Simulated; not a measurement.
# Lu/ZrS2/Pb: conductance against the thickness of the layer, part 5 of 5

How fast does the current through Lu/ZrS2/Pb fall with each added layer? The lower electrode is Lu hcp(0001), the upper one Pb fcc(111); the barrier is ZrS2 1T layers (two layers in the relaxed core). In the first transport cell, after relaxation, the nearest pair of electrode and barrier is Lu–S at 2.78 Å, at a slant, at the lower face and Pb–S at 3.60 Å, at a slant, too long for a bond, at the upper one. A gap without bonds adds to the barrier. All share a net of side 3.67 Å, which strains the lower electrode by +4.3 %, the upper one by +3.2 % and the barrier by +0.0 %, against typed lattice constants near PBE's. The first steps treat the bulk electrodes alone.

PBE+D3(BJ) DFT, plane waves, PAW files (the session's first sound run).

So far, transmission at the Fermi level (a spin, zone mean): step 5 (T(E) of the junction) 0.0671; step 6 (conductance on a fine mesh, atomic planes in the barrier 3, gap between the …) 0.335; step 7 (conductance, 25 atoms) 0.0747. Also channels of the lower lead: step 5 1.46; step 7 1.48.

## Step 10: Decay with thickness

This step: Fit of the logarithm of the conductance against the barrier's thickness, from PBE DFT, plane waves, PAW files.

No new run: the logarithm is fitted against the thickness.

Numbers from this step:

```yaml
decay_constant_of_the_conductance: 0.35 Å⁻¹
r_m_s_misfit_of_ln_g: 0.21
```

From the end points alone, β = ln(2.22e+14 / 4.4e+12) / 11.24 Å = 3.92 / 11.24 Å = 0.35 Å⁻¹. One end point carries an error estimate of 185 %; a factor of 2.8 on it would move β by 0.09 Å⁻¹.

## Step 11: A check of the settings, 25 atoms

This step: PBE DFT, plane waves, PAW files; ballistic transmission by layer matching between semi-infinite leads; changed: output.transmission.leads = null, output.transmission.e_range = [-1, 1], output.transmission.de = 0.05.

System of this step: Lu/ZrS2/Pb. The cell holds 25 atoms: 11 Lu, 4 S, 2 Zr and 8 Pb. Cell: a = 3.670 Å, b = 3.670 Å, c = 73.185 Å, α = 90.0°, β = 90.0°, γ = 120.0°. Regions: left electrode, 11 atoms (11 Lu); barrier, 6 atoms (4 S and 2 Zr); right electrode, 8 atoms (8 Pb). Vacuum lies along c.

This run repeats an earlier one, its twin (the spectrum run, 6 atomic planes between the electrodes), with three settings changed (output.transmission.e_range, output.transmission.de, output.transmission.leads; files written aside). It is meant to test what the energy window and step decide and whether the program finds a usable lead, or takes the one named. Where the input is shown as a difference, that is against the step before, not the twin.

Contents of input.yaml:

```yaml
crystal:
  lattice:
    - [3.67, 0.0, 0.0]
    - [-1.835, 3.1783132319, 0.0]
    - [0.0, 0.0, 73.1853748336]
  atoms:
    - { symbol: Lu, position: [0.33333333, 0.66666667, 0.0956475254] }
    - { symbol: Lu, position: [0.0, 0.0, 0.1316168669] }
    - { symbol: Lu, position: [0.33333333, 0.66666667, 0.1675862084] }
    - { symbol: Lu, position: [0.0, 0.0, 0.2035555499] }
    - { symbol: Lu, position: [0.33333333, 0.66666667, 0.2395248914] }
    - { symbol: Lu, position: [0.0, 0.0, 0.2754942328] }
    - { symbol: Lu, position: [0.33333333, 0.66666667, 0.3114635743] }
    - { symbol: Lu, position: [0.0, 0.0, 0.3474329158] }
    - { symbol: Lu, position: [0.33333333, 0.66666667, 0.3834022573] }
    - { symbol: Lu, position: [0.0, 0.0, 0.4193715988] }
    - { symbol: Lu, position: [0.33333333, 0.66666667, 0.45562268] }
    - { symbol: S, position: [0.66666667, 0.33333333, 0.48014441] }
    - { symbol: Zr, position: [0.33333333, 0.66666667, 0.5026764123] }
    - { symbol: S, position: [0.0, 0.0, 0.5218773154] }
    - { symbol: S, position: [0.66666667, 0.33333333, 0.5599030776] }
    - { symbol: Zr, position: [0.33333333, 0.66666667, 0.5794858369] }
    - { symbol: S, position: [0.0, 0.0, 0.5998801822] }
    - { symbol: Pb, position: [0.33333333, 0.66666667, 0.6395806651] }
    - { symbol: Pb, position: [0.66666667, 0.33333333, 0.6787951737] }
    - { symbol: Pb, position: [0.0, 0.0, 0.7163880572] }
    - { symbol: Pb, position: [0.33333333, 0.66666667, 0.7539809407] }
    - { symbol: Pb, position: [0.66666667, 0.33333333, 0.7915738241] }
    - { symbol: Pb, position: [0.0, 0.0, 0.8291667076] }
    - { symbol: Pb, position: [0.33333333, 0.66666667, 0.8667595911] }
    - { symbol: Pb, position: [0.66666667, 0.33333333, 0.9043524746] }
kpoints:
  mp_grid: { grid: [8, 8, 1] }
scf:
  occupations: { method: fermi_dirac, width: 0.1 }
  max_iter: 150
hamiltonian:
  xc: pbe
output:
  transmission: { kmesh: [12, 12], e_range: [-1, 1], de: 0.05 }
  dos: { projected: true, e_range: [-6, 5], de: 0.05 }
  write_potential: true
  write_density: true
  volumetric_format: npy
```

Command:

```bash
$ dft run input.yaml --threads 4 --pin off --max-ram 10240MiB --backend cpu --events-out ev --progress --plain --runs-dir out
```

Numbers of over 12 decimals in the logs are rounded to 6 here.

The log of the run:

```text
[...]
Crystal: 25 atoms, lattice volume = 853.664 Å³
Basis set: ecut = 420 eV, 16625 PW (Γ)
Bands: 261, of which v1, the nominal top of the filled ones, is band 218 counted from 1 (217 counted from 0)
Symmetry: 6 space group operations
[...]
k-points: 10 of 64 (time reversal used)
[...]
SCF iter   1: F=—  HF=-269293.369644 eV  |F-HF|=—  |Δ(HF+E_count)|=         —  Δρ=8.66e-3  dr2=3.01e2  ethr=1.77e-3  ⟨swp⟩=9.1  Hψ=11693  notcnv=0  defer=3
[...]
SCF iter  12: F=-269292.841069 eV  HF=-269292.841069 eV  |F-HF|=6.23e-8  |Δ(HF+E_count)|=   2.96e-8  Δρ=1.12e-6  dr2=7.74e-8  ethr=2.30e-11  ⟨swp⟩=13.3  Hψ=13395  notcnv=0
SCF 1 converged in 12 iterations: F = -269292.841069 eV  dr2 = 7.74e-8
[...]
transmission: 308 of 3078 steps passed
transmission: 616 of 3078 steps passed
[...]
transmission: 3078 of 3078 steps passed
[...]
SCF converged after 12 iterations
Free energy (F): -269292.841069 eV
[...]
Internal energy: -269291.974152 eV  (E = F + TS)
E sigma→0 (E₀):  -269292.407610 eV
Entropy (-TS):   -0.866917 eV (-34.677 meV/atom)
Fermi energy:    9.032623 eV
[...]
--- Band table (eV; the first three rows and the last of 10) ---
  k-point 0: bands = [... 214 lower, 10.0702, 10.1040, 10.1710, 10.3559, 10.4318, 10.6823, 10.6823, 10.6869, ... 39 higher]
  k-point 1: bands = [... 214 lower, 9.7569, 9.8333, 10.0059, 10.0385, 10.2299, 10.3155, 10.3352, 10.3565, ... 39 higher]
  k-point 2: bands = [... 214 lower, 9.1970, 9.2567, 9.3340, 9.4428, 9.4878, 9.4946, 9.5247, 9.5722, ... 39 higher]
  k-point 9: bands = [... 214 lower, 8.4226, 8.4469, 8.4546, 8.5014, 8.5755, 8.6104, 8.6622, 8.6911, ... 39 higher]
--- Transmission ---
  basis      : 109 plane waves across, 109 finite elements along
  points     : 19, standing for a mesh of 12 x 12
[...]
channels       : 1.458333e0 a spin
[...]
slowest decay  : 0.1056 /Å at (0.1667, 0.0833)
[...]
channels       : 1.381944e0 a spin
[...]
slowest decay  : 0.0951 /Å at (0.5000, 0.0000)
  junction   : crystal 0 to crystal 1, 20.78 to 55.86 Å
    transmission   : 6.710361e-2 a spin
[...]
junction   : crystal 0 to crystal 0, 20.78 to 88.70 Å
    transmission   : 4.845699e-10 a spin
[...]
junction   : crystal 1 to crystal 0, 58.61 to 88.70 Å
    transmission   : 1.301004e-8 a spin
[...]
junction   : crystal 1 to crystal 1, 58.61 to 129.04 Å
    transmission   : 3.048127e-9 a spin
[...]
```

Run time: 7.4 min. Hardware: 4 threads of Arm Neoverse V1, shared host; peak memory 5.4 GiB.

This number moved little. The transmission at the Fermi level, both spins, is 0.134 against 0.134 in the twin: no change within 1 %.

The two runs compared:

| quantity | this run | sound run | difference |
| --- | --- | --- | --- |
| transmission at the Fermi level (a spin, zone mean) | 0.067104 | 0.067102 | 1.8e-6 |

## Step 12: A repeat with changed settings, 22 atoms

This step: PBE DFT, plane waves, PAW files; ballistic transmission by layer matching between semi-infinite leads; changed: output.transmission.kmesh = [45, 45], output.transmission.temperature = 400.0.

System of this step: Lu/ZrS2/Pb. The cell holds 22 atoms: 11 Lu, 2 S, 1 Zr and 8 Pb. Its edges and angles: a = 3.670 Å, b = 3.670 Å, c = 67.564 Å, α = 90.0°, β = 90.0°, γ = 120.0°. Regions: left electrode, 11 atoms (11 Lu); barrier, 3 atoms (2 S and 1 Zr); right electrode, 8 atoms (8 Pb). Vacuum lies along c.

This run repeats an earlier one, its twin (the conductance run, 3 atomic planes between the electrodes), with two settings changed (output.transmission.kmesh, output.transmission.temperature; files written aside). It is meant to test whether the mesh across the current is converged and how the leads' temperature enters. Where the input is shown as a difference, that is against the step before, not the twin.

Contents of input.yaml:

```yaml
crystal:
  lattice:
    - [3.67, 0.0, 0.0]
    - [-1.835, 3.1783132319, 0.0]
    - [0.0, 0.0, 67.5640483079]
  atoms:
    - { symbol: Lu, position: [0.33333333, 0.66666667, 0.1036053963] }
    - { symbol: Lu, position: [0.0, 0.0, 0.1425673858] }
    - { symbol: Lu, position: [0.33333333, 0.66666667, 0.1815293752] }
    - { symbol: Lu, position: [0.0, 0.0, 0.2204913647] }
    - { symbol: Lu, position: [0.33333333, 0.66666667, 0.2594533542] }
    - { symbol: Lu, position: [0.0, 0.0, 0.2984153437] }
    - { symbol: Lu, position: [0.33333333, 0.66666667, 0.3373773331] }
    - { symbol: Lu, position: [0.0, 0.0, 0.3763393226] }
    - { symbol: Lu, position: [0.33333333, 0.66666667, 0.4153013121] }
    - { symbol: Lu, position: [0.0, 0.0, 0.4542633016] }
    - { symbol: Lu, position: [0.33333333, 0.66666667, 0.4935304716] }
    - { symbol: S, position: [0.66666667, 0.33333333, 0.5200924087] }
    - { symbol: Zr, position: [0.33333333, 0.66666667, 0.5444990728] }
    - { symbol: S, position: [0.0, 0.0, 0.5665902269] }
    - { symbol: Pb, position: [0.33333333, 0.66666667, 0.6095937886] }
    - { symbol: Pb, position: [0.66666667, 0.33333333, 0.6520709431] }
    - { symbol: Pb, position: [0.0, 0.0, 0.6927915532] }
    - { symbol: Pb, position: [0.33333333, 0.66666667, 0.7335121633] }
    - { symbol: Pb, position: [0.66666667, 0.33333333, 0.7742327734] }
    - { symbol: Pb, position: [0.0, 0.0, 0.8149533835] }
    - { symbol: Pb, position: [0.33333333, 0.66666667, 0.8556739936] }
    - { symbol: Pb, position: [0.66666667, 0.33333333, 0.8963946037] }
kpoints:
  mp_grid: { grid: [8, 8, 1] }
scf:
  occupations: { method: fermi_dirac, width: 0.1 }
  max_iter: 150
hamiltonian:
  xc: pbe
output:
  transmission:
    kmesh: [45, 45]
    e_range: [-0.26, 0.27]
    de: 0.0375
    leads: [[4, 6], [18, 19]]
    temperature: 400.0
```

The log of the run:

```text
[...]
Crystal: 22 atoms, lattice volume = 788.095 Å³
Basis set: ecut = 420 eV, 15345 PW (Γ)
Bands: 247, of which v1, the nominal top of the filled ones, is band 206 counted from 1 (205 counted from 0)
Symmetry: 6 space group operations
[...]
k-points: 10 of 64 (time reversal used)
[...]
SCF iter   1: F=—  HF=-263300.682634 eV  |F-HF|=—  |Δ(HF+E_count)|=         —  Δρ=7.89e-3  dr2=1.98e2  ethr=1.77e-3  ⟨swp⟩=9.2  Hψ=11338  notcnv=0  defer=4
[...]
SCF iter  11: F=-263300.260688 eV  HF=-263300.260689 eV  |F-HF|=6.30e-8  |Δ(HF+E_count)|=   1.42e-8  Δρ=1.70e-6  dr2=7.23e-8  ethr=2.43e-11  ⟨swp⟩=13.5  Hψ=13354  notcnv=0
SCF 1 converged in 11 iterations: F = -263300.260688 eV  dr2 = 7.23e-8
[...]
transmission: 1153 of 11520 steps passed
transmission: 2304 of 11520 steps passed
[...]
transmission: 11520 of 11520 steps passed
SCF converged after 11 iterations
Free energy (F): -263300.260688 eV
[...]
Internal energy: -263299.433141 eV  (E = F + TS)
E sigma→0 (E₀):  -263299.846915 eV
Entropy (-TS):   -0.827548 eV (-37.616 meV/atom)
Fermi energy:    9.062536 eV
[...]
--- Band table (eV; the first three rows and the last of 10) ---
  k-point 0: bands = [... 202 lower, 10.1997, 10.3839, 10.6981, 10.7049, 10.7049, 10.7122, 10.7122, 10.7685, ... 37 higher]
  k-point 1: bands = [... 202 lower, 9.8624, 10.0281, 10.2476, 10.3378, 10.3478, 10.3653, 10.3915, 10.4040, ... 37 higher]
  k-point 2: bands = [... 202 lower, 9.2235, 9.3607, 9.4549, 9.4740, 9.5243, 9.5594, 9.6017, 9.6638, ... 37 higher]
  k-point 9: bands = [... 202 lower, 8.4563, 8.4748, 8.4811, 8.5318, 8.6061, 8.6407, 8.6931, 8.7204, ... 37 higher]
--- Transmission ---
  basis      : 109 plane waves across, 60 finite elements along
  points     : 192, standing for a mesh of 45 x 45
[...]
filled         : 5.8 meV under the level at which it is neutral
    channels       : 1.487407e0 a spin
[...]
slowest decay  : 0.0381 /Å at (0.3111, 0.2889)
[...]
filled         : 3.7 meV over the level at which it is neutral
    channels       : 1.401975e0 a spin
[...]
slowest decay  : 0.0438 /Å at (0.4444, 0.0667)
  junction   : crystal 0 to crystal 1, 19.54 to 50.24 Å
    transmission   : 3.406736e-1 a spin
    conductance    : 2.2182e14 S/m² at 400 K (2.2207e14 on every other energy)
[...]
resistance     : 3.4596e-3 Ω µm² beyond half of each lead's own
```

Run time: 18 min. Hardware: 4 threads; peak memory 4.3 GiB.

Numbers from this step:

```yaml
free_energy: -263300.2607 eV
fermi_energy: 9.063 eV
transmission_at_the_fermi_level_a_spin_zone_mean: 0.3407
channels_of_the_lower_lead: 1.487
channels_of_the_upper_lead: 1.402
ballistic_conductance_of_the_lower_lead: 9.78e14 S/m²
potential_step_in_the_upper_lead: 27.4 meV
ballistic_conductance_of_the_upper_lead: 9.30e14 S/m²
junction_conductance: 2.22e14 S/m²
error_estimates_by_source_in_the_log_s_order: 0.1, 0, 28.4, 0.4 %
resistance_area_product_beyond_the_leads: 0.003460 Ω um²
```

One spin. Transmission, zone mean against energy, zero at the Fermi level:

| energy (eV) | transmission, zone mean |
| --- | --- |
| -0.260 | 0.210 |
| -0.223 | 0.234 |
| -0.185 | 0.256 |
| -0.147 | 0.272 |
| -0.110 | 0.297 |
| -0.072 | 0.309 |
| -0.035 | 0.332 |
| 0.003 | 0.341 |
| 0.040 | 0.346 |
| 0.077 | 0.354 |
| 0.115 | 0.350 |
| 0.152 | 0.347 |
| 0.190 | 0.267 |
| 0.228 | 0.182 |
| 0.265 | 0.150 |

One spin. Open channels, zone mean against energy, zero at the Fermi level:

| energy (eV) | lower lead | upper lead |
| --- | --- | --- |
| -0.260 | 1.31 | 1.38 |
| -0.223 | 1.34 | 1.39 |
| -0.185 | 1.37 | 1.38 |
| -0.147 | 1.37 | 1.37 |
| -0.110 | 1.43 | 1.38 |
| -0.072 | 1.44 | 1.39 |
| -0.035 | 1.46 | 1.41 |
| 0.003 | 1.49 | 1.40 |
| 0.040 | 1.49 | 1.41 |
| 0.077 | 1.52 | 1.41 |
| 0.115 | 1.53 | 1.41 |
| 0.152 | 1.53 | 1.40 |
| 0.190 | 1.11 | 1.40 |
| 0.228 | 0.687 | 1.41 |
| 0.265 | 0.628 | 1.43 |

Transmission over k1 and k2. At 0.0025 eV from the Fermi level.

Values, 12 rows by 16 columns, each cell a mean:
```
0.149 0.317 0.604 0.362 0.038 0.582 0.481 0.241 0.111 0.106 0.544 0.166 0.098 0.319 0.432 0.034
0.451 0.442 0.559 0.786 0.730 0.786 0.808 0.522 0.432 0.415 0.636 0.242 0.024 0.040 0.318 0.464
0.371 0.768 0.644 0.476 0.499 0.572 0.496 0.393 0.521 0.780 0.617 0.071 0.080 0.018 0.061 0.106
0.071 0.405 0.843 0.413 0.007 0.000 0.000 0.005 0.097 0.615 0.757 0.197 0.087 0.218 0.411 0.189
0.631 0.818 0.881 0.453 0.000 0.000 0.000 0.000 0.000 0.010 0.454 0.859 0.843 0.687 0.397 0.364
0.233 0.476 0.594 0.330 0.005 0.000 0.000 0.000 0.000 0.000 0.000 0.201 0.550 0.532 0.314 0.049
0.049 0.314 0.532 0.550 0.201 0.000 0.000 0.000 0.000 0.000 0.000 0.005 0.330 0.594 0.476 0.233
0.364 0.397 0.687 0.843 0.859 0.454 0.010 0.000 0.000 0.000 0.000 0.000 0.453 0.881 0.818 0.631
0.189 0.411 0.218 0.087 0.197 0.757 0.615 0.097 0.005 0.000 0.000 0.007 0.413 0.843 0.405 0.071
0.106 0.061 0.018 0.080 0.071 0.617 0.780 0.521 0.393 0.496 0.572 0.499 0.476 0.644 0.768 0.371
0.464 0.318 0.040 0.024 0.242 0.636 0.415 0.432 0.522 0.808 0.786 0.730 0.786 0.559 0.442 0.451
0.034 0.432 0.319 0.098 0.166 0.544 0.106 0.111 0.241 0.481 0.582 0.038 0.362 0.604 0.317 0.149
```
Columns: k1 (b1) from -0.489 to 0.489; rows upwards: k2 (b2) from -0.489 to 0.489.

The conductance is 2.2e14 S/m² against 2.2e14 S/m² in the twin: no change within 1 %, at 1.9 times the CPU time.

## Step 13: Results

```yaml
1_g_at_7p84_a_gap: 0.00450 Ω um²
1_g_at_19p1_a_gap: 0.227 Ω um²
decay_constant_beta: 0.35 Å⁻¹
```

In words: A fit of ln G against d gives β = 0.35 Å⁻¹, and step by step the slopes are 0.27 and 0.43 Å⁻¹. They differ by more than a fifth, so the fit is an average; how much of this is a real bend and how much error of the runs wasn't traced. At the Fermi level the layers of the barrier in the wide-window run (6 planes) hold from 0.098 to 1.5 states an eV and atom: none is empty there, through tails of the electrodes' states or through bands of its own. The program's largest error estimate on these conductances is 185 %, from the leads' potential steps, in the run that gave 4.4e12 S/m², so that value may be off by a large factor, and what is derived from it shares the doubt. In 3 of these 3 runs a lead's potential steps by more than 25 meV, which the program flags as too much. No spin-orbit coupling, phonons, disorder or image charges enter; the interfaces are ordered, one cell wide and lattice-matched by strain. Semilocal gaps are too small, which can bring a band edge of the barrier nearer to the Fermi level than it is.

[Logs are printed without paths, hosts, clocks, repeated set-up lines and the standing remarks that a program may print on its own settings, such as how far it seeks lower states.]

[Hosts, paths, dates, database ids (printed as entryN), source tags and the programs' standing remarks are cut or masked in the printed files.]
